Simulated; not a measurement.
Records of electronic-structure calculations.

```cif
data_caal2pb2
_symmetry_space_group_name_H-M 'P-3m1'
_symmetry_Int_Tables_number 164
_cell_length_a 4.6006
_cell_length_b 4.6006
_cell_length_c 7.6706
_cell_angle_alpha 90.000
_cell_angle_beta 90.000
_cell_angle_gamma 120.000
_cell_volume 140.60
loop_
_atom_site_label
_atom_site_type_symbol
_atom_site_symmetry_multiplicity
_atom_site_Wyckoff_symbol
_atom_site_fract_x
_atom_site_fract_y
_atom_site_fract_z
_atom_site_occupancy
Pb1 Pb 2 d 0.66667 0.33333 0.75642 1
Ca1 Ca 1 a 0.00000 0.00000 0.00000 1
Al1 Al 2 d 0.66667 0.33333 0.37903 1
_calc_subject 'CaAl2Pb2: relaxing a made-up structure'
_calc_method 'DFT, PBE, plane-wave PAW, files of the set soft_1, scalar-relativistic, no spin, cell and ions relaxed at zero pressure; PAW set soft_1 (and 1 further level or step)'
_calc_program 'unnamed code'
_calc_settings_of_one_run 'cutoff 420 eV, 7×7×4 k-mesh, Fermi-Dirac occupations, smearing width 0.05 eV, PAW set soft 1'
_calc_cost '2 runs, 15 s in all on 4 threads of Arm Neoverse V2, shared host (the runs of this entry)'
_calc_notes 'Bands cross the Fermi level, so it is a metal or semimetal at this level. Spin-orbit coupling is left out, which can matter for elements this heavy.'
_calc_space_group_relaxed 'P-3m1'
_calc_conventional_cell 'a = 4.601, b = 4.601, c = 7.671 Å; α = 90.0°, β = 90.0°, γ = 120.0°'
_calc_volume_per_atom '28.12 Å³ (guess 27.81)'
```

```cif
data_caal2pb2
_symmetry_space_group_name_H-M 'I4/mmm'
_symmetry_Int_Tables_number 139
_cell_length_a 4.2076
_cell_length_b 4.2076
_cell_length_c 15.4575
_cell_angle_alpha 90.000
_cell_angle_beta 90.000
_cell_angle_gamma 90.000
_cell_volume 273.66
loop_
_atom_site_label
_atom_site_type_symbol
_atom_site_symmetry_multiplicity
_atom_site_Wyckoff_symbol
_atom_site_fract_x
_atom_site_fract_y
_atom_site_fract_z
_atom_site_occupancy
Pb1 Pb 4 e 0.50000 0.50000 0.11590 1
Ca1 Ca 2 a 0.00000 0.00000 0.00000 1
Al1 Al 4 d 0.00000 0.50000 0.25000 1
_calc_subject 'CaAl2Pb2: relaxing a made-up structure'
_calc_method 'DFT, PBE, plane-wave PAW, files of the set soft_1, scalar-relativistic, no spin, cell and ions relaxed at zero pressure; PAW set soft_1 (and 1 further level or step)'
_calc_program 'unnamed code'
_calc_settings_of_one_run 'cutoff 420 eV, 8×8×8 k-mesh, Fermi-Dirac occupations, smearing width 0.05 eV, PAW set soft 1'
_calc_cost '2 runs, 43 s in all on 4 threads of Arm Neoverse V2, shared host (the runs of this entry)'
_calc_notes 'Bands cross the Fermi level, so it is a metal or semimetal at this level. Spin-orbit coupling is left out, which can matter for elements this heavy.'
_calc_space_group_relaxed 'I4/mmm'
_calc_conventional_cell 'a = 4.208, b = 4.208, c = 15.458 Å; α = 90.0°, β = 90.0°, γ = 90.0°'
_calc_volume_per_atom '27.37 Å³ (guess 25.29)'
```

[Logs are printed without paths, hosts, clocks, repeated set-up lines and the standing remarks that a program may print on its own settings, such as how far it seeks lower states.]

[Hosts, paths, dates, database ids (printed as entryN), source tags and the programs' standing remarks are cut or masked in the printed files.]
